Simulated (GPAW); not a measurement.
**N K ELNES/XANES of rock-salt (TiN)₁₋ₓ(ZrN)ₓ at x = 0.5 from DFT**

What does the N K edge look like in rock-salt (TiN)₁₋ₓ(ZrN)ₓ at x = 0.5?

Method: X-ray absorption from dipole matrix elements to empty bands, plane-wave PAW LDA, in GPAW 26.7.0.

Most raw output is cut from this account.

## Step 1: The structure

The cell holds 16 atoms: 4 Zr, 8 N and 4 Ti. Cell: a = 6.235 Å, b = 6.235 Å, c = 6.235 Å, α = 60.0°, β = 60.0°, γ = 60.0°. 16-atom rock-salt cell, 4 of 8 Ti sites taken by Zr at random, lattice constants typed for the ends and interpolated (Vegard).

Structure file:

```cif
data_structure
_symmetry_space_group_name_H-M 'P 1'
_symmetry_Int_Tables_number 1
_cell_length_a 6.2353
_cell_length_b 6.2353
_cell_length_c 6.2353
_cell_angle_alpha 60.000
_cell_angle_beta 60.000
_cell_angle_gamma 60.000
_cell_volume 171.42
loop_
_atom_site_label
_atom_site_type_symbol
_atom_site_fract_x
_atom_site_fract_y
_atom_site_fract_z
_atom_site_occupancy
Zr1 Zr 0.99812 0.99932 0.00069 1
N2 N 0.75156 0.25012 0.24697 1
Ti3 Ti 0.00009 0.99768 0.50039 1
N4 N 0.74708 0.25006 0.74858 1
Zr5 Zr 0.00269 0.49941 0.99923 1
N6 N 0.74652 0.74974 0.25383 1
Ti7 Ti 0.99952 0.49993 0.50035 1
N8 N 0.75321 0.74926 0.75054 1
Ti9 Ti 0.50204 0.99728 0.99563 1
N10 N 0.25422 0.25040 0.25128 1
Ti11 Ti 0.50023 0.99969 0.50070 1
N12 N 0.24732 0.25199 0.75078 1
Zr13 Zr 0.49840 0.50159 0.00387 1
N14 N 0.25060 0.75405 0.24637 1
Zr15 Zr 0.49749 0.49839 0.50138 1
N16 N 0.24693 0.75130 0.74929 1
```

## Step 2: Relaxation

The cell was built by hand, so its atoms are relaxed first: near-edge features follow bond lengths closely.

Input file relax.py:

```python
import numpy as np
from ase import Atoms
from ase.parallel import parprint, paropen
from gpaw import GPAW, PW, FermiDirac, Mixer, MixerDif, setup_paths
from ase.optimize import BFGS

atoms = Atoms('ZrNTiNZrNTiNTiNTiNZrNZrN',
    cell=[[0, 4.409, 4.409],
     [4.409, 0, 4.409],
     [4.409, 4.409, 0]],
    scaled_positions=[[0.998124, 0.999319, 0.00069],
     [0.75156, 0.250123, 0.246966],
     [0.000093, 0.997676, 0.500388],
     [0.747075, 0.250056, 0.748582],
     [0.002695, 0.499412, 0.999235],
     [0.746518, 0.749735, 0.253827],
     [0.999519, 0.499931, 0.500354],
     [0.753206, 0.749256, 0.750542],
     [0.502042, 0.997285, 0.995632],
     [0.254222, 0.250399, 0.251276],
     [0.500226, 0.999693, 0.500695],
     [0.247321, 0.251991, 0.750783],
     [0.498404, 0.501586, 0.003871],
     [0.250598, 0.754053, 0.246367],
     [0.49749, 0.498389, 0.501384],
     [0.246932, 0.751296, 0.749292]],
    pbc=True)
atoms.calc = GPAW(legacy_gpaw=True, mode=PW(500, force_complex_dtype=True), xc='LDA', setups={},
    kpts={'size': (4, 4, 4), 'gamma': True}, occupations=FermiDirac(0.08),
    charge=0, mixer=Mixer(0.1, 5, 50), maxiter=150,
    convergence={'density': 0.0001, 'eigenstates': 1e-6}, txt='relax.txt')
steps = []
opt = BFGS(atoms, logfile='-')
opt.attach(lambda: steps.append([atoms.get_potential_energy(), float(np.linalg.norm(atoms.get_forces(), axis=1).max())]))
done = opt.run(fmax=0.05, steps=30)
out = dict(done=bool(done), steps=steps, frac=atoms.get_scaled_positions().tolist())
import json
with paropen('out.json', 'w') as f:
    json.dump(out, f)
```

Run with:

```console
$ OMP_NUM_THREADS=1 mpirun -n 4 gpaw python relax.py
```

Run time: 9.1 min. Hardware: 4 MPI ranks of Arm Neoverse V1, shared host; peak memory 0.44 GiB; 36 min of CPU time.

In 5 steps the energy fell by 209 meV (energies extrapolated to zero smearing) and the largest force to 0.040 eV/Å. Atom 2 (N; the text counts from 1, the script from 0) is among those that moved most, by 0.08 Å.

## Step 3: Ground state of the crystal

A plain self-consistent run shows whether there is a gap, which decides the set-up of the core-hole run.

Input file scf.py:

```python
import numpy as np
from ase import Atoms
from ase.parallel import parprint, paropen
from gpaw import GPAW, PW, FermiDirac, Mixer, MixerDif, setup_paths
from gpaw.test import gen
setup_paths.insert(0, '.')
gen('N', name='nch1s', xcname='LDA', corehole=(1, 0, 0), write_xml=True)
from gpaw.mpi import world
world.barrier()

atoms = Atoms('ZrNTiNZrNTiNTiNTiNZrNZrN',
    cell=[[0, 4.409, 4.409],
     [4.409, 0, 4.409],
     [4.409, 4.409, 0]],
    scaled_positions=[[0.9993001, 0.0002058, 0.9998423],
     [0.7495998, 0.2392773, 0.2608938],
     [0.9995345, 0.9987943, 0.5003272],
     [0.7547404, 0.2445485, 0.7445136],
     [0.0000287, 0.4993157, 0.0007687],
     [0.7442685, 0.7554895, 0.2554973],
     [0.9985192, 0.5014534, 0.5018493],
     [0.7503212, 0.7604851, 0.7391391],
     [0.5012479, 0.998854, 0.9974602],
     [0.2500215, 0.2393323, 0.2608761],
     [0.4998563, 0.9999695, 0.5003698],
     [0.2549382, 0.2446851, 0.7444902],
     [0.5000187, 0.5007365, 0.9996518],
     [0.244369, 0.7561067, 0.2548395],
     [0.4995804, 0.5001887, 0.5000154],
     [0.2496739, 0.7606853, 0.7393384]],
    pbc=True)
atoms.calc = calc = GPAW(legacy_gpaw=True, mode=PW(500, force_complex_dtype=True), xc='LDA', setups={3: 'nch1s'},
    kpts={'size': (4, 4, 4), 'gamma': True}, occupations=FermiDirac(0.05),
    charge=0, mixer=Mixer(0.1, 5, 50), maxiter=150,
    convergence={'density': 0.0001, 'eigenstates': 1e-6}, txt='scf.txt')
energy = atoms.get_potential_energy() + calc.get_reference_energy()
ef = calc.get_fermi_level()
out = dict(energy=energy, fermi=ef, forces=atoms.get_forces().tolist())
parprint(f'all-electron energy {energy:.4f} eV, Fermi level {ef:.4f} eV')
ev = np.array([[calc.get_eigenvalues(k, s) for k in range(len(calc.get_ibz_k_points()))] for s in range(calc.get_number_of_spins())])
out['homo'], out['lumo'], out['counts'] = ev[ev < ef].max(), ev[ev > ef].min(), sorted(set((ev < ef).sum((0, 2)).tolist()))
out['filled'] = (ev[:, 0] < ef).sum(1).tolist()
import json
with paropen('out.json', 'w') as f:
    json.dump(out, f)
```

Run with:

```console
$ OMP_NUM_THREADS=1 mpirun -n 4 gpaw python scf.py
```

The job ended after 2.8 min (4 MPI ranks; peak memory 0.43 GiB).

The mesh shows no gap, so the system is treated as a metal and the core electron is put at the Fermi level (neutral cell).

## Step 4: Reference energy of the cell

The photon energy needs a difference of total energies, so the cell and mesh of the coming hole run are first run without a hole.

Changes to scf.py since step 3:

```diff
@@ -32,3 +32,3 @@
 atoms.calc = calc = GPAW(legacy_gpaw=True, mode=PW(500, force_complex_dtype=True), xc='LDA', setups={3: 'nch1s'},
-    kpts={'size': (4, 4, 4), 'gamma': True}, occupations=FermiDirac(0.05),
+    kpts={'size': (4, 4, 4), 'gamma': True}, occupations=FermiDirac(0.1),
     charge=0, mixer=Mixer(0.1, 5, 50), maxiter=150,
```

Run time: 2.9 min. Hardware: 4 MPI ranks; peak memory 0.43 GiB; 12 min of CPU time.

Reference energy: -495771.088 eV with the cores included.

## Step 5: Spectrum with XCH, N atom 4

The holes are 6.2 Å apart. In GPAW the data set carries the hole's charge, so charge=0 means a charged cell and charge=-1 a neutral one. The excited electron is kept in the cell, where it fills the lowest empty states and screens the hole. After the field has converged, empty bands are computed with the density fixed and the dipole matrix elements are summed.

The absorber has 2 Ti at 2.16 to 2.20 Å, 2 Zr at 2.20 Å, 1 Ti at 2.21 Å and 1 Zr at 2.25 Å (distorted octahedral).

Input file xas.py:

```python
import numpy as np
from ase import Atoms
from ase.parallel import parprint, paropen
from gpaw import GPAW, PW, FermiDirac, Mixer, MixerDif, setup_paths
from gpaw.test import gen
setup_paths.insert(0, '.')
gen('N', name='fch1s', xcname='LDA', corehole=(1, 0, 1), write_xml=True)
from gpaw.mpi import world
world.barrier()

atoms = Atoms('ZrNTiNZrNTiNTiNTiNZrNZrN',
    cell=[[0, 4.409, 4.409],
     [4.409, 0, 4.409],
     [4.409, 4.409, 0]],
    scaled_positions=[[0.9993001, 0.0002058, 0.9998423],
     [0.7495998, 0.2392773, 0.2608938],
     [0.9995345, 0.9987943, 0.5003272],
     [0.7547404, 0.2445485, 0.7445136],
     [0.0000287, 0.4993157, 0.0007687],
     [0.7442685, 0.7554895, 0.2554973],
     [0.9985192, 0.5014534, 0.5018493],
     [0.7503212, 0.7604851, 0.7391391],
     [0.5012479, 0.998854, 0.9974602],
     [0.2500215, 0.2393323, 0.2608761],
     [0.4998563, 0.9999695, 0.5003698],
     [0.2549382, 0.2446851, 0.7444902],
     [0.5000187, 0.5007365, 0.9996518],
     [0.244369, 0.7561067, 0.2548395],
     [0.4995804, 0.5001887, 0.5000154],
     [0.2496739, 0.7606853, 0.7393384]],
    pbc=True)
atoms.calc = calc = GPAW(legacy_gpaw=True, mode=PW(500, force_complex_dtype=True), xc='LDA', setups={3: 'fch1s'},
    kpts={'size': (4, 4, 4), 'gamma': True}, occupations=FermiDirac(0.1),
    charge=-1, mixer=Mixer(0.1, 5, 50), maxiter=150,
    convergence={'density': 0.0001, 'eigenstates': 1e-6}, txt='scf.txt')
energy = atoms.get_potential_energy() + calc.get_reference_energy()
ef = calc.get_fermi_level()
out = dict(energy=energy, fermi=ef, forces=atoms.get_forces().tolist())
parprint(f'all-electron energy {energy:.4f} eV, Fermi level {ef:.4f} eV')
ev = np.array([[calc.get_eigenvalues(k, s) for k in range(len(calc.get_ibz_k_points()))] for s in range(calc.get_number_of_spins())])
out['homo'], out['lumo'], out['counts'] = ev[ev < ef].max(), ev[ev > ef].min(), sorted(set((ev < ef).sum((0, 2)).tolist()))
out['filled'] = (ev[:, 0] < ef).sum(1).tolist()

from ase.units import Ha
from gpaw.xas import dipole_matrix_elements
nb = int(calc.get_number_of_electrons() / 2) + 130
top, nb = nb, nb + 8 + nb // 12
nscf = calc.fixed_density(kpts={'size': (6, 6, 6), 'gamma': True}, nbands=nb,
    convergence={'bands': top, 'eigenstates': 5e-3}, maxiter=60, txt='nscf.txt')
cell = atoms.cell.array
ops = [cell.T @ U.T @ np.linalg.inv(cell.T) for U in nscf.wfs.kd.symmetry.op_scc]
E = np.arange(-6, 30, 0.1)
fwhm = np.interp(E, [4, 25], [0.9, 3.5])
Y, X, zero, highest = 0, 0, 1e9, 1e9
for spin in range(nscf.get_number_of_spins()):
    wfs = nscf.wfs
    mine = wfs.bd.get_slice()  # this rank's bands
    A = dipole_matrix_elements(wfs.setups[3])
    eps = np.zeros((wfs.kd.nibzkpts, nb))
    d = np.zeros((3, A.shape[1], wfs.kd.nibzkpts, nb), complex)
    for kpt in wfs.kpt_u:
        if kpt.s == spin and 3 in kpt.P_ani:
            eps[kpt.k, mine] = kpt.eps_n * Ha
            d[:, :, kpt.k, mine] = (kpt.weight * wfs.nspins / 2) ** 0.5 * np.inner(A, kpt.P_ani[3])
    world.sum(eps)
    world.sum(d)
    T = np.einsum('amkn,bmkn->abkn', d, d.conj()).real
    T = sum(np.einsum('ai,ijkn,bj->abkn', R, T, R) for R in ops) / len(ops)
    empty = eps > ef
    zero, highest = min(zero, eps[empty].min()), min(highest, eps[:, top - 1].min())
    lines = [(eps, T, empty)] if spin == 0 else lines + [(eps, T, empty)]
for eps, T, empty in lines:
    f = np.einsum('aakn->akn', T).reshape(3, -1)
    x = eps.ravel() - zero
    w = np.interp(x, E, fwhm) / 2.35482
    g = np.exp(-0.5 * ((E[:, None] - x) / w) ** 2) / (w * (2 * np.pi) ** 0.5)
    Y = Y + (f * empty.ravel()) @ g.T
    X = X + (f * ~empty.ravel()) @ g.T
out.update(E=E.round(2).tolist(), xas=Y.tolist(), xes=X.tolist(), zero=zero, valid=highest - zero, nk=len(eps), nb=nb)
for i in range(0, len(E), 10):
    parprint(f'{E[i]:7.2f}', *(f'{v:10.3e}' for v in Y[:, i]))
import json
with paropen('out.json', 'w') as f:
    json.dump(out, f)
```

Run with:

```console
$ OMP_NUM_THREADS=1 mpirun -n 4 gpaw python xas.py
```

Elapsed: 14 min, on 4 MPI ranks; peak memory 1.1 GiB.

The N K spectrum, N atom 4, excited-electron core hole (neutral cell) (energy from the lowest empty level; intensity scaled to a mean of 1 over the first 20 eV):

```csv
E (eV),isotropic,ε ∥ x,ε ∥ y,ε ∥ z
-2.0,0.00,0.00,0.00,0.00
-1.5,0.00,0.00,0.00,0.00
-1.0,0.01,0.01,0.01,0.00
-0.5,0.13,0.13,0.17,0.09
0.0,0.68,0.68,0.89,0.48
0.5,1.20,1.22,1.54,0.83
1.0,1.34,1.36,1.44,1.22
1.5,1.58,1.41,1.08,2.26
2.0,1.95,1.59,0.83,3.43
2.5,2.21,2.11,0.75,3.76
3.0,1.86,2.18,0.59,2.80
3.5,1.32,1.67,0.43,1.84
4.0,0.99,0.95,0.54,1.47
4.5,0.77,0.66,0.74,0.91
5.0,0.85,1.12,1.04,0.39
5.5,1.08,1.55,1.33,0.36
6.0,1.28,1.71,1.58,0.55
6.5,1.41,1.72,1.76,0.74
7.0,1.39,1.33,1.98,0.86
7.5,1.39,0.92,2.47,0.80
8.0,1.40,0.74,2.75,0.70
8.5,1.30,0.81,2.30,0.79
9.0,1.17,0.99,1.49,1.04
9.5,1.10,1.13,0.94,1.23
10.0,1.07,1.14,0.73,1.33
10.5,1.06,1.12,0.69,1.37
11.0,1.13,1.18,0.76,1.45
11.5,1.24,1.33,0.92,1.48
12.0,1.29,1.42,1.09,1.35
12.5,1.19,1.31,1.15,1.10
13.0,0.97,1.02,1.04,0.85
13.5,0.74,0.72,0.82,0.68
14.0,0.57,0.51,0.60,0.60
14.5,0.48,0.43,0.45,0.56
15.0,0.45,0.42,0.36,0.56
15.5,0.45,0.44,0.34,0.57
16.0,0.46,0.47,0.35,0.57
16.5,0.47,0.49,0.37,0.55
17.0,0.45,0.47,0.38,0.49
17.5,0.41,0.44,0.37,0.43
18.0,0.37,0.39,0.36,0.37
18.5,0.34,0.35,0.34,0.33
19.0,0.32,0.32,0.32,0.31
19.5,0.31,0.31,0.32,0.31
20.0,0.32,0.32,0.32,0.32
20.5,0.33,0.34,0.32,0.33
21.0,0.35,0.37,0.34,0.36
21.5,0.39,0.41,0.36,0.39
22.0,0.43,0.47,0.41,0.43
22.5,0.50,0.54,0.47,0.49
23.0,0.59,0.64,0.56,0.58
23.5,0.70,0.75,0.67,0.69
24.0,0.82,0.86,0.79,0.82
24.5,0.94,0.96,0.92,0.94
25.0,1.05,1.04,1.04,1.06
25.5,1.14,1.11,1.14,1.16
26.0,1.21,1.16,1.23,1.24
26.5,1.27,1.20,1.31,1.29
27.0,1.31,1.23,1.37,1.31
27.5,1.32,1.26,1.40,1.31
28.0,1.32,1.26,1.41,1.29
28.5,1.29,1.24,1.37,1.25
29.0,1.22,1.19,1.30,1.19
29.5,1.13,1.11,1.18,1.11
```

Main maxima below 24 eV (height): 2.5 eV (2.21), 6.6 eV (1.41) and 11.9 eV (1.29). A K edge sees empty p states; the first features are N p mixed into the empty d states of the Ti and Zr neighbours, and the broad ones above probably into the cations' higher empty bands.

The total-energy difference is 401.62 eV. One term is added: -7.76 eV, since the hole is spin-paired here and a spin-polarised one costs that much less in the free atom (computed apart). The photon energy is then 393.86 eV. The functional leaves an error in such absolute values: in the free atom LDA prices this hole 3.5 eV below PBE (computed apart), and PBE is itself good to a few eV.

## Step 6: Reference energy of the cell

The absorbing element, whose data set is made anew, changes for the next run, so it gets a reference energy of its own.

Changes to scf.py since step 4:

```diff
@@ -6,3 +6,3 @@
 setup_paths.insert(0, '.')
-gen('N', name='nch1s', xcname='LDA', corehole=(1, 0, 0), write_xml=True)
+gen('Ti', name='nch1s', xcname='LDA', corehole=(1, 0, 0), write_xml=True)
 from gpaw.mpi import world
@@ -31,3 +31,3 @@
     pbc=True)
-atoms.calc = calc = GPAW(legacy_gpaw=True, mode=PW(500, force_complex_dtype=True), xc='LDA', setups={3: 'nch1s'},
+atoms.calc = calc = GPAW(legacy_gpaw=True, mode=PW(500, force_complex_dtype=True), xc='LDA', setups={8: 'nch1s'},
     kpts={'size': (4, 4, 4), 'gamma': True}, occupations=FermiDirac(0.1),
```

Run with:

```console
$ OMP_NUM_THREADS=1 mpirun -n 4 gpaw python scf.py
```

Elapsed: 3.1 min, on 4 MPI ranks; peak memory 0.44 GiB; 12 min of CPU time.

Reference energy: -495771.088 eV with the cores included.

## Step 7: Spectrum with XCH, Ti atom 9

The holes are 6.2 Å apart. The excited electron is kept in the cell, where it fills the lowest empty states and screens the hole. After the field has converged, empty bands are computed with the density fixed and the dipole matrix elements are summed.

The absorber has 1 N at 2.19 Å, 3 N at 2.20 Å, 1 N at 2.21 Å and 1 N at 2.22 Å (octahedral).

Changes to xas.py since step 5:

```diff
@@ -6,3 +6,3 @@
 setup_paths.insert(0, '.')
-gen('N', name='fch1s', xcname='LDA', corehole=(1, 0, 1), write_xml=True)
+gen('Ti', name='fch1s', xcname='LDA', corehole=(1, 0, 1), write_xml=True)
 from gpaw.mpi import world
@@ -31,3 +31,3 @@
     pbc=True)
-atoms.calc = calc = GPAW(legacy_gpaw=True, mode=PW(500, force_complex_dtype=True), xc='LDA', setups={3: 'fch1s'},
+atoms.calc = calc = GPAW(legacy_gpaw=True, mode=PW(500, force_complex_dtype=True), xc='LDA', setups={8: 'fch1s'},
     kpts={'size': (4, 4, 4), 'gamma': True}, occupations=FermiDirac(0.1),
@@ -52,3 +52,3 @@
 E = np.arange(-6, 30, 0.1)
-fwhm = np.interp(E, [4, 25], [0.9, 3.5])
+fwhm = np.interp(E, [4, 25], [0.94, 3.5])
 Y, X, zero, highest = 0, 0, 1e9, 1e9
@@ -57,3 +57,3 @@
     mine = wfs.bd.get_slice()  # this rank's bands
-    A = dipole_matrix_elements(wfs.setups[3])
+    A = dipole_matrix_elements(wfs.setups[8])
     eps = np.zeros((wfs.kd.nibzkpts, nb))
@@ -61,5 +61,5 @@
     for kpt in wfs.kpt_u:
-        if kpt.s == spin and 3 in kpt.P_ani:
+        if kpt.s == spin and 8 in kpt.P_ani:
             eps[kpt.k, mine] = kpt.eps_n * Ha
-            d[:, :, kpt.k, mine] = (kpt.weight * wfs.nspins / 2) ** 0.5 * np.inner(A, kpt.P_ani[3])
+            d[:, :, kpt.k, mine] = (kpt.weight * wfs.nspins / 2) ** 0.5 * np.inner(A, kpt.P_ani[8])
     world.sum(eps)
```

Run with:

```console
$ OMP_NUM_THREADS=1 mpirun -n 4 gpaw python xas.py
```

It took 15 min on 4 MPI ranks; peak memory 1.2 GiB; 60 min of CPU time.

The Ti K spectrum, Ti atom 9, excited-electron core hole (neutral cell) (energy from the lowest empty level; intensity scaled to a mean of 1 over the first 20 eV):

```csv
E (eV),isotropic,ε ∥ x,ε ∥ y
-2.0,0.00,0.00,0.00
-1.5,0.00,0.00,0.00
-1.0,0.00,0.00,0.00
-0.5,0.00,0.00,0.00
0.0,0.01,0.01,0.01
0.5,0.04,0.04,0.04
1.0,0.07,0.07,0.07
1.5,0.10,0.11,0.09
2.0,0.12,0.14,0.12
2.5,0.22,0.23,0.22
3.0,0.32,0.30,0.33
3.5,0.33,0.31,0.34
4.0,0.26,0.28,0.24
4.5,0.13,0.15,0.12
5.0,0.13,0.14,0.12
5.5,0.28,0.30,0.27
6.0,0.47,0.47,0.47
6.5,0.60,0.57,0.61
7.0,0.69,0.69,0.69
7.5,0.77,0.80,0.76
8.0,0.83,0.80,0.85
8.5,0.89,0.76,0.96
9.0,0.94,0.78,1.03
9.5,0.96,0.86,1.01
10.0,0.96,0.96,0.96
10.5,0.96,1.07,0.91
11.0,1.00,1.19,0.90
11.5,1.14,1.36,1.03
12.0,1.43,1.61,1.34
12.5,1.79,1.88,1.75
13.0,2.11,2.08,2.13
13.5,2.29,2.18,2.36
14.0,2.33,2.18,2.41
14.5,2.28,2.14,2.36
15.0,2.20,2.08,2.25
15.5,2.09,2.01,2.12
16.0,1.95,1.93,1.95
16.5,1.76,1.79,1.74
17.0,1.53,1.58,1.50
17.5,1.31,1.34,1.29
18.0,1.13,1.14,1.12
18.5,1.03,1.02,1.03
19.0,0.99,0.99,0.98
19.5,0.99,1.01,0.98
20.0,1.00,1.04,0.98
20.5,1.00,1.05,0.97
21.0,0.98,1.02,0.96
21.5,0.95,0.97,0.93
22.0,0.92,0.92,0.92
22.5,0.91,0.89,0.92
23.0,0.93,0.90,0.94
23.5,0.96,0.92,0.97
24.0,0.99,0.96,1.00
24.5,1.01,0.98,1.02
25.0,1.00,0.99,1.01
25.5,0.98,0.97,0.99
26.0,0.95,0.95,0.95
26.5,0.93,0.94,0.93
27.0,0.93,0.94,0.92
27.5,0.94,0.96,0.93
28.0,0.97,1.00,0.96
28.5,1.01,1.03,0.99
29.0,1.04,1.06,1.02
29.5,1.05,1.07,1.04
```

Main maxima below 29 eV (height): 3.3 eV (0.34), 13.9 eV (2.33) and 24.7 eV (1.01). A K edge sees empty p states. The first eV above the zero hold little dipole weight, as the lowest empty bands are of d character; the main edge, of 4p character, rises through 0.6 near 7 eV above the zero.

The total-energy difference is 4970.52 eV. One term is added: -22.68 eV, since the hole is spin-paired here and a spin-polarised one costs that much less in the free atom (computed apart). The photon energy is then 4947.84 eV. The tabulated edge of the element is 4966 eV. The functional leaves an error in such absolute values: in the free atom LDA prices this hole 13.2 eV below PBE (computed apart), and PBE is itself good to a few eV.

## Step 8: What came out

```
absorber and edge                               : N K, atom 4 of the ground-state input (counted from 1)
surroundings                                    : 2 Ti at 2.16 to 2.20 Å, 2 Zr at 2.20 Å, 1 Ti at 2.21 Å and 1 Zr at 2.25 Å (distorted octahedral)
highest intensity below 16 eV                   : 2.5 eV above the zero, height 2.21
photon energy of the zero, with the added terms : 393.9 eV (raw 401.6 eV; LDA puts this hole about 4 eV below PBE, itself good to a few eV)
```

In words: The N K edge of atom 4, with 2 Ti at 2.16 to 2.20 Å, 2 Zr at 2.20 Å, 1 Ti at 2.21 Å and 1 Zr at 2.25 Å (distorted octahedral), has its highest intensity of the first 16 eV at 2.5 eV above the zero, near 396 eV in photon energy (LDA puts this hole about 4 eV below PBE, itself good to a few eV), 2.2 times the mean level of the first 20 eV (Gaussian full width 0.9 eV up to 4 eV, rising linearly to 3.5 eV at 25 eV). At the N K edge of atom 4 polarisation matters most near 2.4 eV, where the curves differ by 3.0 on this scale. The holes are only 6.2 Å apart, so the shape is probably not converged with cell size; no larger cell was run here. Lifetime broadening is put in by hand, and intensities beyond about 20 eV depend on it and on the partial waves; weight that the partial waves miss at high energy is lost.

[Logs are printed without paths, hosts, clocks, repeated set-up lines and the standing remarks that a program may print on its own settings, such as how far it seeks lower states.]

[Hosts, paths, dates, database ids (printed as entryN), source tags and the programs' standing remarks are cut or masked in the printed files.]

[Lists of maxima count a maximum above −3 eV only where it reaches 4 % of the highest in the window and stands out from its surroundings by 2 % of it (1.5 % where it reaches 55 %); shoulders and weaker maxima are passed over, and of the rest the first, up to two pre-edge ones and the few strongest are named.]
